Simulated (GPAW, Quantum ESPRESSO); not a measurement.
# O K ELNES/XANES of Ga2O3 (C2/m) from DFT, part 4 of 6

Aim: the O K edge of Ga2O3 (C2/m) by two routes, a Lanczos recursion (XSpectra) and a sum over empty bands (GPAW), to see which features are robust.

Quantum ESPRESSO 7.5 and GPAW 26.7.0; core-hole supercells, plane-wave PAW PBE.

So far. Step 8 (Spectrum with FCH, O atom 5 (Quantum ESPRESSO)): The hole costs E(hole) − E(ground) = 528.22 eV, and the lowest empty level of the hole cell lies at 10.57 eV, which puts the zero at 538.78 eV. One term is added: -8.91 eV, since the hole is spin-paired here and a spin-polarised one costs that much less in the free atom (computed apart). The photon energy is then 529.87 eV. The functional and the charged cell's background leave an error of a few eV in such absolute values.

## 11. Excitation energy, O atom 5 (Quantum ESPRESSO)

With the excited electron kept in the cell the system stays neutral, and the energy difference is an excitation energy by itself. In a small cell that electron takes up a good share of the lowest empty band, or all of one, which shifts the value from the true onset.

The total-energy difference is 539.96 eV. With the free-atom term of -8.91 eV for this edge, the photon energy is 531.05 eV.

## 12. Ground state of the crystal (GPAW)

The second program starts from its own ground state, on the same cell and functional.

scf.py reads:

```python
import numpy as np
from ase import Atoms
from ase.parallel import parprint, paropen
from gpaw import GPAW, PW, FermiDirac, Mixer, MixerDif, setup_paths
from gpaw.test import gen
setup_paths.insert(0, '.')
gen('O', name='nch1s', xcname='PBE', corehole=(1, 0, 0), write_xml=True)
from gpaw.mpi import world
world.barrier()

atoms = Atoms('Ga4O6',
    cell=[[6.107, -1.51855, 0],
     [6.107, 1.51855, 0],
     [-1.3859889, 0, 5.63000874]],
    scaled_positions=[[0.34134, 0.34134, 0.68598],
     [0.65866, 0.65866, 0.31402],
     [0.9095, 0.9095, 0.2054],
     [0.0905, 0.0905, 0.7946],
     [0.5041, 0.5041, 0.7434],
     [0.4959, 0.4959, 0.2566],
     [0.8267, 0.8267, 0.4368],
     [0.1733, 0.1733, 0.5632],
     [0.8355, 0.8355, 0.8902],
     [0.1645, 0.1645, 0.1098]],
    pbc=True)
atoms.calc = calc = GPAW(legacy_gpaw=True, mode=PW(500, force_complex_dtype=True), xc='PBE', setups={4: 'nch1s'},
    kpts={'size': (8, 8, 5), 'gamma': True}, occupations=FermiDirac(0.05),
    charge=0, mixer=Mixer(0.1, 5, 50), maxiter=150,
    convergence={'density': 0.0001, 'eigenstates': 1e-6}, txt='scf.txt')
energy = atoms.get_potential_energy() + calc.get_reference_energy()
ef = calc.get_fermi_level()
out = dict(energy=energy, fermi=ef, forces=atoms.get_forces().tolist())
parprint(f'all-electron energy {energy:.4f} eV, Fermi level {ef:.4f} eV')
ev = np.array([[calc.get_eigenvalues(k, s) for k in range(len(calc.get_ibz_k_points()))] for s in range(calc.get_number_of_spins())])
out['homo'], out['lumo'], out['counts'] = ev[ev < ef].max(), ev[ev > ef].min(), sorted(set((ev < ef).sum((0, 2)).tolist()))
out['filled'] = (ev[:, 0] < ef).sum(1).tolist()
import json
with paropen('out.json', 'w') as f:
    json.dump(out, f)
```

The run is started by

```
$ OMP_NUM_THREADS=1 mpirun -n 4 gpaw python scf.py
```

Numbers of over 12 decimals in the logs are rounded to 6 here.

The program printed:

```text
Input parameters:
  convergence: {density: 0.0001,
                eigenstates: 1e-06}
  kpts: {gamma: True,
         size: (8, 8, 5)}
  maxiter: 150
  mixer: {backend: pulay,
          beta: 0.1,
          method: separate,
          nmaxold: 5,
          weight: 50}
  mode: {ecut: 500.0,
         force_complex_dtype: True,
         name: pw}
  occupations: {fixmagmom: False,
                name: fermi-dirac,
[...]
2s(2) :    -0.880545     1.081993
*s    :     0.119455
2p(4) :    -0.331818     0.878848
*p    :     0.668182
*d    :     0.000000
--------------------------------

Diagonalizing with gridspacing h=0.050

state   all-electron     PAW
-------------------------------
2s:      -0.880545    -0.881653
2p:      -0.331818    -0.335594
*d:                    0.049820
*f:                    0.077145
-------------------------------
all-electron energy -223841.6241 eV, Fermi level 6.3486 eV
[key lines of the parts left out:]
Converged after 16 iterations.
Dipole moment: (0.000000, -0.000000, 0.000000) |e|*Ang
Free energy:    -57.824069
Fermi level: 6.34858
```

The mesh shows a gap of 2.40 eV, so the hole is first treated in a charged cell, without the excited electron.

## 13. Spectrum without a core hole, O atom 5 (GPAW)

This cheap baseline ignores the attraction of the hole: it shows the absorber's empty states as they are in the ground state. The data set with a hole of occupation 0 only carries the core orbital.

xas.py reads:

```python
import numpy as np
from ase import Atoms
from ase.parallel import parprint, paropen
from gpaw import GPAW, PW, FermiDirac, Mixer, MixerDif, setup_paths
from gpaw.test import gen
setup_paths.insert(0, '.')
gen('O', name='nch1s', xcname='PBE', corehole=(1, 0, 0), write_xml=True)
from gpaw.mpi import world
world.barrier()

atoms = Atoms('Ga4O6',
    cell=[[6.107, -1.51855, 0],
     [6.107, 1.51855, 0],
     [-1.3859889, 0, 5.63000874]],
    scaled_positions=[[0.34134, 0.34134, 0.68598],
     [0.65866, 0.65866, 0.31402],
     [0.9095, 0.9095, 0.2054],
     [0.0905, 0.0905, 0.7946],
     [0.5041, 0.5041, 0.7434],
     [0.4959, 0.4959, 0.2566],
     [0.8267, 0.8267, 0.4368],
     [0.1733, 0.1733, 0.5632],
     [0.8355, 0.8355, 0.8902],
     [0.1645, 0.1645, 0.1098]],
    pbc=True)
atoms.calc = calc = GPAW(legacy_gpaw=True, mode=PW(500, force_complex_dtype=True), xc='PBE', setups={4: 'nch1s'},
    kpts={'size': (8, 8, 5), 'gamma': True}, occupations=FermiDirac(0.02),
    charge=0, mixer=Mixer(0.1, 5, 50), maxiter=150,
    convergence={'density': 0.0001, 'eigenstates': 1e-6}, txt='scf.txt')
energy = atoms.get_potential_energy() + calc.get_reference_energy()
ef = calc.get_fermi_level()
out = dict(energy=energy, fermi=ef, forces=atoms.get_forces().tolist())
parprint(f'all-electron energy {energy:.4f} eV, Fermi level {ef:.4f} eV')
ev = np.array([[calc.get_eigenvalues(k, s) for k in range(len(calc.get_ibz_k_points()))] for s in range(calc.get_number_of_spins())])
out['homo'], out['lumo'], out['counts'] = ev[ev < ef].max(), ev[ev > ef].min(), sorted(set((ev < ef).sum((0, 2)).tolist()))
out['filled'] = (ev[:, 0] < ef).sum(1).tolist()

from ase.units import Ha
from gpaw.xas import dipole_matrix_elements
nb = int(calc.get_number_of_electrons() / 2) + 65
top, nb = nb, nb + 8 + nb // 12
nscf = calc.fixed_density(kpts={'size': (7, 7, 4), 'gamma': True}, nbands=nb,
    convergence={'bands': top, 'eigenstates': 5e-3}, maxiter=60, txt='nscf.txt')
cell = atoms.cell.array
ops = [cell.T @ U.T @ np.linalg.inv(cell.T) for U in nscf.wfs.kd.symmetry.op_scc]
filled = [24]  # bands filled in the ground state, by spin
E = np.arange(-25, 34, 0.1)
fwhm = np.interp(E, [4, 25], [0.9, 3.5])
Y, X, zero, highest = 0, 0, 1e9, 1e9
for spin in range(nscf.get_number_of_spins()):
    wfs = nscf.wfs
    mine = wfs.bd.get_slice()  # this rank's bands
    A = dipole_matrix_elements(wfs.setups[4])
    eps = np.zeros((wfs.kd.nibzkpts, nb))
    d = np.zeros((3, A.shape[1], wfs.kd.nibzkpts, nb), complex)
    for kpt in wfs.kpt_u:
        if kpt.s == spin and 4 in kpt.P_ani:
            eps[kpt.k, mine] = kpt.eps_n * Ha
            d[:, :, kpt.k, mine] = (kpt.weight * wfs.nspins / 2) ** 0.5 * np.inner(A, kpt.P_ani[4])
    world.sum(eps)
    world.sum(d)
    T = np.einsum('amkn,bmkn->abkn', d, d.conj()).real
    T = sum(np.einsum('ai,ijkn,bj->abkn', R, T, R) for R in ops) / len(ops)
    empty = np.ones_like(eps, bool) & (np.arange(nb) >= filled[spin])
    zero, highest = min(zero, eps[empty].min()), min(highest, eps[:, top - 1].min())
    lines = [(eps, T, empty)] if spin == 0 else lines + [(eps, T, empty)]
for eps, T, empty in lines:
    f = np.einsum('aakn->akn', T).reshape(3, -1)
    x = eps.ravel() - zero
    w = np.interp(x, E, fwhm) / 2.35482
    g = np.exp(-0.5 * ((E[:, None] - x) / w) ** 2) / (w * (2 * np.pi) ** 0.5)
    Y = Y + (f * empty.ravel()) @ g.T
    X = X + (f * ~empty.ravel()) @ g.T
out.update(E=E.round(2).tolist(), xas=Y.tolist(), xes=X.tolist(), zero=zero, valid=highest - zero, nk=len(eps), nb=nb)
for i in range(0, len(E), 10):
    parprint(f'{E[i]:7.2f}', *(f'{v:10.3e}' for v in Y[:, i]))
import json
with paropen('out.json', 'w') as f:
    json.dump(out, f)
```

The run is started by

```
$ OMP_NUM_THREADS=1 mpirun -n 4 gpaw python xas.py
```

The program printed:

```text
Input parameters:
  convergence: {density: 0.0001,
                eigenstates: 1e-06}
  kpts: {gamma: True,
         size: (8, 8, 5)}
  maxiter: 150
  mixer: {backend: pulay,
          beta: 0.1,
          method: separate,
          nmaxold: 5,
          weight: 50}
  mode: {ecut: 500.0,
         force_complex_dtype: True,
         name: pw}
  occupations: {fixmagmom: False,
                name: fermi-dirac,
[...]
*p    :     0.668182
*d    :     0.000000
--------------------------------

Diagonalizing with gridspacing h=0.050

state   all-electron     PAW
-------------------------------
2s:      -0.880545    -0.881653
2p:      -0.331818    -0.335594
*d:                    0.049820
*f:                    0.077145
-------------------------------
all-electron energy -223841.6241 eV, Fermi level 5.7111 eV
[...]
32.00  5.716e-05  5.073e-05  7.163e-05
  33.00  4.717e-05  5.571e-05  7.741e-05
[key lines of the parts left out:]
Converged after 16 iterations.
Dipole moment: (0.000000, -0.000000, 0.000000) |e|*Ang
Free energy:    -57.824069
Fermi level: 5.71108
```

The O K spectrum, O atom 5, no core hole (energy from the lowest empty level; intensity scaled to a mean of 1 over the first 20 eV; polarised curves are means over the symmetry-equivalent atoms):

| E (eV) | isotropic | ε ∥ x | ε ∥ y | ε ∥ z |
| --- | --- | --- | --- | --- |
| -2.0 | 0.00 | 0.00 | 0.00 | 0.00 |
| -1.4 | 0.00 | 0.00 | 0.00 | 0.00 |
| -0.8 | 0.00 | 0.00 | 0.00 | 0.00 |
| -0.2 | 0.00 | 0.00 | 0.00 | 0.00 |
| 0.4 | 0.01 | 0.02 | 0.01 | 0.01 |
| 1.0 | 0.05 | 0.06 | 0.05 | 0.04 |
| 1.6 | 0.11 | 0.13 | 0.11 | 0.07 |
| 2.2 | 0.17 | 0.24 | 0.15 | 0.13 |
| 2.8 | 0.41 | 0.60 | 0.40 | 0.24 |
| 3.4 | 0.73 | 1.19 | 0.69 | 0.31 |
| 4.0 | 0.97 | 1.49 | 1.06 | 0.35 |
| 4.6 | 1.28 | 1.99 | 1.54 | 0.31 |
| 5.2 | 1.42 | 2.30 | 1.54 | 0.41 |
| 5.8 | 1.48 | 1.63 | 2.11 | 0.70 |
| 6.4 | 1.71 | 1.30 | 2.72 | 1.10 |
| 7.0 | 1.75 | 1.60 | 2.31 | 1.32 |
| 7.6 | 1.64 | 1.56 | 2.11 | 1.27 |
| 8.2 | 1.51 | 1.24 | 2.19 | 1.08 |
| 8.8 | 1.57 | 1.33 | 2.16 | 1.22 |
| 9.4 | 1.81 | 1.84 | 2.10 | 1.49 |
| 10.0 | 2.07 | 2.53 | 1.99 | 1.69 |
| 10.6 | 2.19 | 2.86 | 1.87 | 1.82 |
| 11.2 | 1.86 | 2.38 | 1.50 | 1.72 |
| 11.8 | 1.32 | 1.53 | 1.02 | 1.41 |
| 12.4 | 0.97 | 1.01 | 0.75 | 1.15 |
| 13.0 | 0.85 | 0.83 | 0.70 | 1.02 |
| 13.6 | 0.78 | 0.74 | 0.70 | 0.91 |
| 14.2 | 0.71 | 0.66 | 0.68 | 0.78 |
| 14.8 | 0.66 | 0.64 | 0.65 | 0.69 |
| 15.4 | 0.67 | 0.68 | 0.64 | 0.69 |
| 16.0 | 0.69 | 0.72 | 0.62 | 0.73 |
| 16.6 | 0.68 | 0.72 | 0.57 | 0.76 |
| 17.2 | 0.66 | 0.68 | 0.53 | 0.76 |
| 17.8 | 0.63 | 0.63 | 0.53 | 0.71 |
| 18.4 | 0.60 | 0.59 | 0.56 | 0.65 |
| 19.0 | 0.58 | 0.55 | 0.61 | 0.58 |
| 19.6 | 0.57 | 0.53 | 0.65 | 0.53 |
| 20.2 | 0.57 | 0.52 | 0.68 | 0.50 |
| 20.8 | 0.57 | 0.55 | 0.70 | 0.47 |
| 21.4 | 0.59 | 0.61 | 0.71 | 0.45 |
| 22.0 | 0.63 | 0.70 | 0.74 | 0.45 |
| 22.6 | 0.69 | 0.82 | 0.79 | 0.46 |
| 23.2 | 0.76 | 0.93 | 0.88 | 0.47 |
| 23.8 | 0.82 | 1.00 | 0.99 | 0.48 |
| 24.4 | 0.85 | 0.99 | 1.09 | 0.47 |
| 25.0 | 0.85 | 0.91 | 1.16 | 0.46 |
| 25.6 | 0.81 | 0.80 | 1.18 | 0.45 |
| 26.2 | 0.76 | 0.69 | 1.16 | 0.44 |
| 26.8 | 0.72 | 0.62 | 1.09 | 0.45 |
| 27.4 | 0.69 | 0.59 | 1.00 | 0.47 |
| 28.0 | 0.67 | 0.61 | 0.90 | 0.51 |
| 28.6 | 0.67 | 0.65 | 0.80 | 0.56 |
| 29.2 | 0.68 | 0.71 | 0.71 | 0.62 |
| 29.8 | 0.69 | 0.75 | 0.65 | 0.68 |

Main maxima below 24 eV (height): 6.8 eV (1.76) and 10.5 eV (2.19). 

The same matrix elements for filled bands give the O K emission of O atom 5 (ground-state approximation; energy from the lowest empty level, largest value 1):

| E (eV) | emission |
| --- | --- |
| -24.00 | 0.00 |
| -23.25 | 0.00 |
| -22.50 | 0.00 |
| -21.75 | 0.00 |
| -21.00 | 0.00 |
| -20.25 | 0.00 |
| -19.50 | 0.00 |
| -18.75 | 0.00 |
| -18.00 | 0.00 |
| -17.25 | 0.00 |
| -16.50 | 0.00 |
| -15.75 | 0.00 |
| -15.00 | 0.00 |
| -14.25 | 0.00 |
| -13.50 | 0.00 |
| -12.75 | 0.00 |
| -12.00 | 0.00 |
| -11.25 | 0.00 |
| -10.50 | 0.00 |
| -9.75 | 0.04 |
| -9.00 | 0.22 |
| -8.25 | 0.30 |
| -7.50 | 0.31 |
| -6.75 | 0.35 |
| -6.00 | 0.63 |
| -5.25 | 0.75 |
| -4.50 | 0.73 |
| -3.75 | 0.85 |
| -3.00 | 1.00 |
| -2.25 | 0.44 |
| -1.50 | 0.02 |
| -0.75 | 0.00 |
| 0.00 | 0.00 |
| 0.75 | 0.00 |
| 1.50 | 0.00 |
| 2.25 | 0.00 |
| 3.00 | 0.00 |

Emission maxima: -3.0 eV (1.00).

## 14. Supercell without a hole, the energy reference (GPAW)

Total energies of two programs can't be mixed, so the cell and mesh of GPAW's hole run get a reference energy of their own.

scf.py reads:

```python
import numpy as np
from ase import Atoms
from ase.parallel import parprint, paropen
from gpaw import GPAW, PW, FermiDirac, Mixer, MixerDif, setup_paths
from gpaw.test import gen
setup_paths.insert(0, '.')
gen('O', name='nch1s', xcname='PBE', corehole=(1, 0, 0), write_xml=True)
from gpaw.mpi import world
world.barrier()

atoms = Atoms('Ga12O18',
    cell=[[1.3859889, -3.0371, -5.63000874],
     [-4.7210111, 1.51855, -5.63000874],
     [6.107, 4.55565, 0]],
    scaled_positions=[[0.88402, 0.43, 0.11268],
     [0.55068667, 0.76333333, 0.44601333],
     [0.21735333, 0.09666667, 0.77934667],
     [0.44931333, 0.23666667, 0.55398667],
     [0.11598, 0.57, 0.88732],
     [0.78264667, 0.90333333, 0.22065333],
     [0.77256667, 0.02203333, 0.84103333],
     [0.43923333, 0.35536667, 0.17436667],
     [0.1059, 0.6887, 0.5077],
     [0.56076667, 0.64463333, 0.82563333],
     [0.22743333, 0.97796667, 0.15896667],
     [0.8941, 0.3113, 0.4923],
     [0.0085, 0.2481, 0.2563],
     [0.67516667, 0.58143333, 0.58963333],
     [0.34183333, 0.91476667, 0.92296667],
     [0.32483333, 0.41856667, 0.41036667],
     [0.9915, 0.7519, 0.7437],
     [0.65816667, 0.08523333, 0.07703333],
     [0.5355, 0.0277, 0.6811],
     [0.20216667, 0.36103333, 0.01443333],
     [0.86883333, 0.69436667, 0.34776667],
     [0.79783333, 0.63896667, 0.98556667],
     [0.4645, 0.9723, 0.3189],
     [0.13116667, 0.30563333, 0.65223333],
     [0.24203333, 0.86776667, 0.53876667],
     [0.9087, 0.2011, 0.8721],
     [0.57536667, 0.53443333, 0.20543333],
     [0.0913, 0.7989, 0.1279],
     [0.75796667, 0.13223333, 0.46123333],
     [0.42463333, 0.46556667, 0.79456667]],
    pbc=True)
atoms.calc = calc = GPAW(legacy_gpaw=True, mode=PW(500, force_complex_dtype=True), xc='PBE', setups={12: 'nch1s'},
    kpts={'size': (3, 3, 3), 'gamma': True}, occupations=FermiDirac(0.02),
    charge=0, mixer=Mixer(0.1, 5, 50), maxiter=150,
    convergence={'density': 0.0001, 'eigenstates': 1e-6}, txt='scf.txt')
energy = atoms.get_potential_energy() + calc.get_reference_energy()
ef = calc.get_fermi_level()
out = dict(energy=energy, fermi=ef, forces=atoms.get_forces().tolist())
parprint(f'all-electron energy {energy:.4f} eV, Fermi level {ef:.4f} eV')
ev = np.array([[calc.get_eigenvalues(k, s) for k in range(len(calc.get_ibz_k_points()))] for s in range(calc.get_number_of_spins())])
out['homo'], out['lumo'], out['counts'] = ev[ev < ef].max(), ev[ev > ef].min(), sorted(set((ev < ef).sum((0, 2)).tolist()))
out['filled'] = (ev[:, 0] < ef).sum(1).tolist()
import json
with paropen('out.json', 'w') as f:
    json.dump(out, f)
```

The run is started by

```
$ OMP_NUM_THREADS=1 mpirun -n 4 gpaw python scf.py
```

The program printed:

```text
Input parameters:
  convergence: {density: 0.0001,
                eigenstates: 1e-06}
  kpts: {gamma: True,
         size: (3, 3, 3)}
  maxiter: 150
  mixer: {backend: pulay,
          beta: 0.1,
          method: separate,
          nmaxold: 5,
          weight: 50}
  mode: {ecut: 500.0,
         force_complex_dtype: True,
         name: pw}
  occupations: {fixmagmom: False,
                name: fermi-dirac,
[...]
2s(2) :    -0.880545     1.081993
*s    :     0.119455
2p(4) :    -0.331818     0.878848
*p    :     0.668182
*d    :     0.000000
--------------------------------

Diagonalizing with gridspacing h=0.050

state   all-electron     PAW
-------------------------------
2s:      -0.880545    -0.881653
2p:      -0.331818    -0.335594
*d:                    0.049820
*f:                    0.077145
-------------------------------
all-electron energy -671524.8888 eV, Fermi level 5.7182 eV
[key lines of the parts left out:]
Converged after 16 iterations.
Dipole moment: (-0.000000, 0.000000, 0.000000) |e|*Ang
Free energy:   -173.488896
Fermi level: 5.71816
```

Reference energy: -671524.889 eV with the cores included.

(Part 4 of 6 ends here.)

[Banner, clock and machine lines of the logs are left out without a mark of their own.]

[Logs are printed without paths, hosts, clocks, repeated set-up lines and the standing remarks that a program may print on its own settings, such as how far it seeks lower states.]

[Hosts, paths, dates, database ids (printed as entryN), source tags and the programs' standing remarks are cut or masked in the printed files.]

[Lists of maxima count a maximum above −3 eV only where it reaches 4 % of the highest in the window and stands out from its surroundings by 2 % of it (1.5 % where it reaches 55 %); shoulders and weaker maxima are passed over, and of the rest the first, up to two pre-edge ones and the few strongest are named.]
